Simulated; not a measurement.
Entries from a set of simulations; values are calculated unless marked as measured.

```xyz
5
Lattice="4.222 0.000 0.000 0.000 4.222 0.000 0.000 0.000 4.222" Properties=species:S:1:pos:R:3 pbc="T T T" subject="Zn3InN: relaxing a made-up structure" method="DFT, PBEsol, plane-wave PAW, files of the set soft_1, scalar-relativistic, no spin, cell and ions relaxed at zero pressure; PAW set soft_1" program="unnamed code" settings="cutoff 420 eV, 7×7×7 k-mesh, Fermi-Dirac occupations, smearing width 0.05 eV, PAW set soft 1" cost="1 run, 4.1 s in all on 4 threads of AMD EPYC 9R14 (Zen 4), shared host (the runs of this entry)" space_group_relaxed="Pm-3m" conventional_cell="a = 4.222, b = 4.222, c = 4.222 Å; α = 90.0°, β = 90.0°, γ = 90.0°" volume_per_atom="15.05 Å³ (guess 14.60)"
In    0.000    0.000    0.000
Zn    0.000    2.111    2.111
Zn    2.111    0.000    2.111
Zn    2.111    2.111    0.000
N     2.111    2.111    2.111
```

```xyz
5
Lattice="4.222 0.000 0.000 0.000 4.222 0.000 0.000 0.000 4.222" Properties=species:S:1:pos:R:3 pbc="T T T" subject="Zn3InN: relaxing a made-up structure" method="DFT, PBEsol, plane-wave PAW, files of the set soft_1, scalar-relativistic, no spin, cell and ions relaxed at zero pressure; PAW set soft_1" program="unnamed code" settings="cutoff 420 eV, 6×6×6 k-mesh, Fermi-Dirac occupations, smearing width 0.05 eV, PAW set soft 1" cost="1 run, 3.4 s in all on 4 threads of AMD EPYC 9R14 (Zen 4), shared host (the runs of this entry)" space_group_relaxed="Pm-3m" conventional_cell="a = 4.222, b = 4.222, c = 4.222 Å; α = 90.0°, β = 90.0°, γ = 90.0°" volume_per_atom="15.05 Å³ (guess 14.91)"
In    0.000    0.000    0.000
Zn    0.000    2.111    2.111
Zn    2.111    0.000    2.111
Zn    2.111    2.111    0.000
N     2.111    2.111    2.111
```

[Logs are printed without paths, hosts, clocks, repeated set-up lines and the standing remarks that a program may print on its own settings, such as how far it seeks lower states.]

[Hosts, paths, dates, database ids (printed as entryN), source tags and the programs' standing remarks are cut or masked in the printed files.]
